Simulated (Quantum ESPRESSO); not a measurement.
# Band extrema and thermoelectric coefficients of Ca2SeO (invented, started as CuAu-ordered zincblende), part 3 of 6

Aim: where do the bands of Ca2SeO (invented, started as CuAu-ordered zincblende) have their extrema, how heavy are electrons and holes, and what Seebeck coefficient follows?

Quantum ESPRESSO 7.5; DFT PBEsol, scalar-relativistic, plane waves, GBRV ultrasoft pseudopotentials.

So far, gap on the ground-state mesh (eV): step 2 (a first look on a coarse mesh) 2.18; step 3 (relaxation) 1.83. The relaxed cell has a = 4.569, c = 3.948 Å (conventional setting).

### 4. Ground state

The self-consistent density of the unstrained cell, on which its band runs build.

File scf.in:

```
 &control
    calculation='scf',
    prefix='x',
    outdir='./tmp',
    pseudo_dir='./pseudo',
    tprnfor=.true.,
    tstress=.true.,
 /
 &system
    ibrav=0,
    nat=4,
    ntyp=3,
    ecutwfc=45.0,
    ecutrho=270.0,
    occupations='fixed',
    nbnd=18,
 /
 &electrons
    conv_thr=1.0d-12,
    mixing_beta=0.7,
    electron_maxstep=100,
 /
ATOMIC_SPECIES
 O      15.9990  O.upf
 Se     78.9710  Se.upf
 Ca     40.0780  Ca.upf
CELL_PARAMETERS angstrom
     4.569272254    0.000000000    0.000000000
     0.000000000    4.569272254    0.000000000
     0.000000000    0.000000000    3.947501312
ATOMIC_POSITIONS crystal
 O      0.000000000   0.000000000   0.000000000
 Se     0.500000000   0.500000000   0.500000000
 Ca     0.000000000   0.500000000   0.000000000
 Ca     0.500000000   0.000000000   1.000000000
K_POINTS automatic
 6 6 4 0 0 0
```

Started as:

```
$ OMP_NUM_THREADS=1 mpirun -n 4 pw.x -nk 4 -in scf.in > scf.out
```

The log of the run:

```text
[banner, memory and clock lines left out]
Program PWSCF v.7.5

     Message from routine setup:
     using ibrav=0 with symmetry is DISCOURAGED, use correct ibrav instead

     G-vector sticks info

     bravais-lattice index     =            0
     lattice parameter (alat)  =       8.6347  a.u.
     unit-cell volume          =     556.1769 (a.u.)^3
     number of atoms/cell      =            4
     number of atomic types    =            3
     number of electrons       =        32.00
     number of Kohn-Sham states=           18
     kinetic-energy cutoff     =      45.0000  Ry
     charge density cutoff     =     270.0000  Ry
     scf convergence threshold =      1.0E-12
     mixing beta               =       0.7000
     number of iterations used =            8  plain     mixing
     Exchange-correlation= SLA  PW   PSX  PSC
                           (   1   4  10   8   0   0   0)

     celldm(1)=   8.634673  celldm(2)=   0.000000  celldm(3)=   0.000000
     celldm(4)=   0.000000  celldm(5)=   0.000000  celldm(6)=   0.000000

     crystal axes: (cart. coord. in units of alat)
               a(1) = (   1.000000   0.000000   0.000000 )
               a(2) = (   0.000000   1.000000   0.000000 )
               a(3) = (   0.000000   0.000000   0.863923 )

     reciprocal axes: (cart. coord. in units 2 pi/alat)
               b(1) = (  1.000000  0.000000  0.000000 )
               b(2) = (  0.000000  1.000000  0.000000 )
               b(3) = (  0.000000  0.000000  1.157510 )

     PseudoPot. # 1 for O  read from file:
     ./pseudo/O.upf
     Pseudo is Ultrasoft + core correction, Zval =  6.0
     Using radial grid of  737 points,  5 beta functions with:
                l(1) =   0
                l(2) =   0
                l(3) =   1
                l(4) =   1
                l(5) =   2
     Q(r) pseudized with  8 coefficients,  rinner =    0.900   0.900   0.900
                                                       0.900   0.900

     PseudoPot. # 2 for Se read from file:
     ./pseudo/Se.upf
     Pseudo is Ultrasoft + core correction, Zval =  6.0
     Using radial grid of  877 points,  6 beta functions with:
                l(1) =   0
                l(2) =   0
                l(3) =   1
                l(4) =   1
                l(5) =   2
                l(6) =   2
     Q(r) pseudized with  8 coefficients,  rinner =    1.300   1.300   1.300
                                                       1.300   1.300

     PseudoPot. # 3 for Ca read from file:
     ./pseudo/Ca.upf
     Pseudo is Ultrasoft + core correction, Zval = 10.0
     Using radial grid of  845 points,  6 beta functions with:
                l(1) =   0
                l(2) =   0
                l(3) =   1
                l(4) =   1
                l(5) =   2
                l(6) =   2
     Q(r) pseudized with  8 coefficients,  rinner =    1.500   1.500   1.500
                                                       1.500   1.500

     atomic species   valence    mass     pseudopotential
     O                 6.00    15.99900     O ( 1.00)
     Se                6.00    78.97100     Se( 1.00)
     Ca               10.00    40.07800     Ca( 1.00)

     16 Sym. Ops., with inversion, found

   Cartesian axes

     site n.     atom                  positions (alat units)
         1        O      tau(   1) = (   0.0000000   0.0000000   0.0000000  )
         2        Se     tau(   2) = (   0.5000000   0.5000000   0.4319617  )
         3        Ca     tau(   3) = (   0.0000000   0.5000000   0.0000000  )
         4        Ca     tau(   4) = (   0.5000000   0.0000000   0.8639234  )

     number of k points=    30
                       cart. coord. in units 2pi/alat
        k(    1) = (   0.0000000   0.0000000   0.0000000), wk =   0.0138889
        k(    2) = (   0.0000000   0.0000000   0.2893775), wk =   0.0277778
        k(    3) = (   0.0000000   0.0000000  -0.5787550), wk =   0.0138889
        k(    4) = (   0.0000000   0.1666667   0.0000000), wk =   0.0555556
        k(    5) = (   0.0000000   0.1666667   0.2893775), wk =   0.1111111
        k(    6) = (   0.0000000   0.1666667  -0.5787550), wk =   0.0555556
        k(    7) = (   0.0000000   0.3333333   0.0000000), wk =   0.0555556
        k(    8) = (   0.0000000   0.3333333   0.2893775), wk =   0.1111111
        k(    9) = (   0.0000000   0.3333333  -0.5787550), wk =   0.0555556
        k(   10) = (   0.0000000  -0.5000000   0.0000000), wk =   0.0277778
        k(   11) = (   0.0000000  -0.5000000   0.2893775), wk =   0.0555556
        k(   12) = (   0.0000000  -0.5000000  -0.5787550), wk =   0.0277778
        k(   13) = (   0.1666667   0.1666667   0.0000000), wk =   0.0555556
        k(   14) = (   0.1666667   0.1666667   0.2893775), wk =   0.1111111
        k(   15) = (   0.1666667   0.1666667  -0.5787550), wk =   0.0555556
        k(   16) = (   0.1666667   0.3333333   0.0000000), wk =   0.1111111
[...]
k(   23) = (   0.3333333   0.3333333   0.2893775), wk =   0.1111111
        k(   24) = (   0.3333333   0.3333333  -0.5787550), wk =   0.0555556
        k(   25) = (   0.3333333  -0.5000000   0.0000000), wk =   0.0555556
        k(   26) = (   0.3333333  -0.5000000   0.2893775), wk =   0.1111111
        k(   27) = (   0.3333333  -0.5000000  -0.5787550), wk =   0.0555556
        k(   28) = (  -0.5000000  -0.5000000   0.0000000), wk =   0.0138889
        k(   29) = (  -0.5000000  -0.5000000   0.2893775), wk =   0.0277778
        k(   30) = (  -0.5000000  -0.5000000  -0.5787550), wk =   0.0138889

     Dense  grid:    41667 G-vectors     FFT dimensions: (  45,  45,  40)

     Smooth grid:    22707 G-vectors     FFT dimensions: (  40,  40,  32)

     Check: negative core charge=   -0.000002

     Initial potential from superposition of free atoms

     starting charge      31.9896, renormalised to      32.0000
     Starting wfcs are   28 randomized atomic wfcs

     per-process dynamical memory:    61.5 Mb

     Self-consistent Calculation

     iteration #  1     ecut=    45.00 Ry     beta= 0.70
     Davidson diagonalization with overlap
     ethr =  1.00E-02,  avg # of iterations =  2.0

     total energy              =    -225.32580139 Ry
     estimated scf accuracy    <       0.80573319 Ry

     iteration #  2     ecut=    45.00 Ry     beta= 0.70
     Davidson diagonalization with overlap
     ethr =  2.52E-03,  avg # of iterations =  5.0

     total energy              =    -224.83809741 Ry
     estimated scf accuracy    <       4.70100305 Ry

     iteration #  3     ecut=    45.00 Ry     beta= 0.70
     Davidson diagonalization with overlap
     ethr =  2.52E-03,  avg # of iterations =  3.9

[...]
total energy              =    -225.74688844 Ry
     estimated scf accuracy    <       0.00008224 Ry

     iteration #  8     ecut=    45.00 Ry     beta= 0.70
     Davidson diagonalization with overlap
     ethr =  2.57E-07,  avg # of iterations =  3.9

     total energy              =    -225.74691165 Ry
     estimated scf accuracy    <       0.00000077 Ry

     iteration #  9     ecut=    45.00 Ry     beta= 0.70
     Davidson diagonalization with overlap
     ethr =  2.41E-09,  avg # of iterations =  9.2

     total energy              =    -225.74691502 Ry
     estimated scf accuracy    <       0.00000083 Ry

     iteration # 10     ecut=    45.00 Ry     beta= 0.70
     Davidson diagonalization with overlap
     ethr =  2.41E-09,  avg # of iterations =  2.1

     total energy              =    -225.74691504 Ry
     estimated scf accuracy    <       0.00000010 Ry

     iteration # 11     ecut=    45.00 Ry     beta= 0.70
     Davidson diagonalization with overlap
     ethr =  3.01E-10,  avg # of iterations =  4.1

     total energy              =    -225.74691509 Ry
     estimated scf accuracy    <       0.00000003 Ry

     iteration # 12     ecut=    45.00 Ry     beta= 0.70
     Davidson diagonalization with overlap
     ethr =  8.07E-11,  avg # of iterations =  2.7

     total energy              =    -225.74691509 Ry
     estimated scf accuracy    <          4.2E-09 Ry

     iteration # 13     ecut=    45.00 Ry     beta= 0.70
     Davidson diagonalization with overlap
     ethr =  1.32E-11,  avg # of iterations =  3.7

     total energy              =    -225.74691509 Ry
     estimated scf accuracy    <          3.5E-12 Ry

     iteration # 14     ecut=    45.00 Ry     beta= 0.70
     Davidson diagonalization with overlap
     ethr =  1.00E-13,  avg # of iterations =  7.1

     total energy              =    -225.74691509 Ry
     estimated scf accuracy    <          2.3E-11 Ry

     iteration # 15     ecut=    45.00 Ry     beta= 0.70
     Davidson diagonalization with overlap
     ethr =  1.00E-13,  avg # of iterations =  2.0

     End of self-consistent calculation

          k = 0.0000 0.0000 0.0000 (  2771 PWs)   bands (ev):

   -32.6417 -32.5293 -14.0132 -14.0132 -13.7907 -13.6720 -13.4891 -13.4891
    -9.0511  -5.5488   4.8373   4.8373   5.4087   6.0667   6.0667   6.2705
     8.0994   9.3598

          k = 0.0000 0.0000 0.2894 (  2812 PWs)   bands (ev):

   -32.6390 -32.5272 -14.0050 -14.0050 -13.8525 -13.7061 -13.4862 -13.4862
    -9.0309  -5.3025   3.7010   4.7275   4.7275   5.6361   5.8287   5.8287
     9.5296   9.6926

          k = 0.0000 0.0000-0.5788 (  2816 PWs)   bands (ev):

   -32.6362 -32.5251 -13.9967 -13.9967 -13.9129 -13.7400 -13.4832 -13.4832
    -9.0110  -5.0279   2.5622   4.5863   4.5863   5.3014   5.6834   5.6834
     9.7195  11.8976

          k = 0.0000 0.1667 0.0000 (  2833 PWs)   bands (ev):

   -32.6339 -32.5366 -14.0100 -13.9896 -13.7820 -13.6792 -13.5678 -13.5143
    -8.9101  -5.4959   4.4952   4.8771   5.3572   5.5149   5.8940   6.1088
     8.3373   9.7480

          k = 0.0000 0.1667 0.2894 (  2827 PWs)   bands (ev):

   -32.6312 -32.5344 -14.0006 -13.9815 -13.8413 -13.7144 -13.5634 -13.5112
    -8.8914  -5.2815   3.7368   4.4294   4.7708   5.3554   5.7220   5.8746
     9.7711   9.9013

          k = 0.0000 0.1667-0.5788 (  2848 PWs)   bands (ev):

   -32.6285 -32.5323 -13.9909 -13.9735 -13.8993 -13.7494 -13.5593 -13.5081
    -8.8729  -5.0458   2.6883   4.3027   4.6330   5.3511   5.5989   5.6204
     9.9199  11.5594

          k = 0.0000 0.3333 0.0000 (  2824 PWs)   bands (ev):

   -32.6128 -32.5566 -13.9862 -13.9326 -13.7588 -13.7335 -13.6993 -13.5744
    -8.6301  -5.3876   3.9265   4.6733   4.9947   5.2532   5.5603   5.8421
     8.8698  10.0545

          k = 0.0000 0.3333 0.2894 (  2842 PWs)   bands (ev):

   -32.6103 -32.5544 -13.9746 -13.9250 -13.8122 -13.7380 -13.7261 -13.5710
    -8.6145  -5.2398   3.7916   4.0146   4.7819   4.8769   5.5103   5.8495
    10.1536  10.3247

          k = 0.0000 0.3333-0.5788 (  2862 PWs)   bands (ev):

[...]
10.3700  10.9870

          k = 0.0000-0.5000 0.0000 (  2838 PWs)   bands (ev):

[...]
9.2041  10.3953

          k = 0.0000-0.5000 0.2894 (  2826 PWs)   bands (ev):

[...]
10.2870  10.7845

          k = 0.0000-0.5000-0.5788 (  2864 PWs)   bands (ev):

[...]
10.6481  10.7335

          k = 0.1667 0.1667 0.0000 (  2829 PWs)   bands (ev):

[...]
8.5627   9.9378

          k = 0.1667 0.1667 0.2894 (  2830 PWs)   bands (ev):

[...]
k = 0.1667 0.1667-0.5788 (  2846 PWs)   bands (ev):

[...]
k = 0.1667 0.3333 0.0000 (  2826 PWs)   bands (ev):

[...]
k = 0.1667 0.3333 0.2894 (  2837 PWs)   bands (ev):

[...]
k = 0.1667 0.3333-0.5788 (  2830 PWs)   bands (ev):

[...]
k = 0.1667-0.5000 0.0000 (  2808 PWs)   bands (ev):

[...]
k = 0.1667-0.5000 0.2894 (  2844 PWs)   bands (ev):

[...]
k = 0.1667-0.5000-0.5788 (  2852 PWs)   bands (ev):

[...]
k = 0.3333 0.3333 0.0000 (  2837 PWs)   bands (ev):

[...]
k = 0.3333 0.3333 0.2894 (  2846 PWs)   bands (ev):

[...]
10.1855  10.8951

          k = 0.3333 0.3333-0.5788 (  2826 PWs)   bands (ev):

[...]
10.0218  10.3932

          k = 0.3333-0.5000 0.0000 (  2826 PWs)   bands (ev):

[...]
10.1343  10.5978

          k = 0.3333-0.5000 0.2894 (  2840 PWs)   bands (ev):

[...]
10.4033  10.5731

          k = 0.3333-0.5000-0.5788 (  2840 PWs)   bands (ev):

   -32.5787 -32.5785 -14.2117 -14.1412 -13.8124 -13.8094 -13.6588 -13.3301
    -8.1227  -5.1581   3.5425   4.2273   4.2763   4.4106   4.7420   5.2543
     9.9448  10.0485

          k =-0.5000-0.5000 0.0000 (  2860 PWs)   bands (ev):

   -32.5830 -32.5830 -14.3050 -14.2304 -13.7247 -13.7247 -13.6290 -13.2887
    -8.0293  -5.1134   3.1900   3.1900   4.7474   4.7474   4.8098   5.5038
    10.6011  10.6011

          k =-0.5000-0.5000 0.2894 (  2840 PWs)   bands (ev):

   -32.5806 -32.5806 -14.2975 -14.2053 -13.7669 -13.7669 -13.6261 -13.2866
    -8.0177  -5.1449   3.5934   3.5934   4.2538   4.7560   4.7560   5.0272
    10.4465  10.4465

          k =-0.5000-0.5000-0.5788 (  2856 PWs)   bands (ev):

   -32.5782 -32.5782 -14.2900 -14.1799 -13.8085 -13.8085 -13.6233 -13.2845
    -8.0060  -5.1777   3.8098   4.1025   4.1025   4.6316   4.7293   4.7293
     9.7942   9.7942

     highest occupied, lowest unoccupied level (ev):     6.2705    8.0994

!    total energy              =    -225.74691509 Ry
     estimated scf accuracy    <          4.3E-13 Ry

     The total energy is the sum of the following terms:
     one-electron contribution =     -74.63888115 Ry
     hartree contribution      =      49.02331523 Ry
     xc contribution           =     -60.43167726 Ry
     ewald contribution        =    -139.69967192 Ry

     convergence has been achieved in  15 iterations

     Forces acting on atoms (cartesian axes, Ry/au):

     atom    1 type  1   force =     0.00000000    0.00000000    0.00000000
     atom    2 type  2   force =     0.00000000    0.00000000    0.00000000
     atom    3 type  3   force =     0.00000000    0.00000000    0.00000000
     atom    4 type  3   force =     0.00000000    0.00000000    0.00000000

     Total force =     0.000000     Total SCF correction =     0.000000

     Computing stress (Cartesian axis) and pressure

          total   stress  (Ry/bohr**3)                   (kbar)     P=       -0.07
  -0.00000004   0.00000000   0.00000000           -0.01        0.00        0.00
   0.00000000  -0.00000004   0.00000000            0.00       -0.01        0.00
   0.00000000   0.00000000  -0.00000139            0.00        0.00       -0.21

     XML data file, charge density, pseudopotentials, collected wavefunctions
```

Run time: 16 s. Hardware: 4 MPI ranks of Intel Xeon Platinum 8375C at 2.90GHz (Ice Lake), shared host; peak memory 0.11 GiB.

At this level the gap is 1.83 eV on the k-mesh of the self-consistent run, which can miss the band edges.

[end of part 3 of 6]

[Launcher and loader lines and one remark on files are left out of these logs.]

[Logs are printed without paths, hosts, clocks, repeated set-up lines and the standing remarks that a program may print on its own settings, such as how far it seeks lower states.]

[Hosts, paths, dates, database ids (printed as entryN), source tags and the programs' standing remarks are cut or masked in the printed files.]
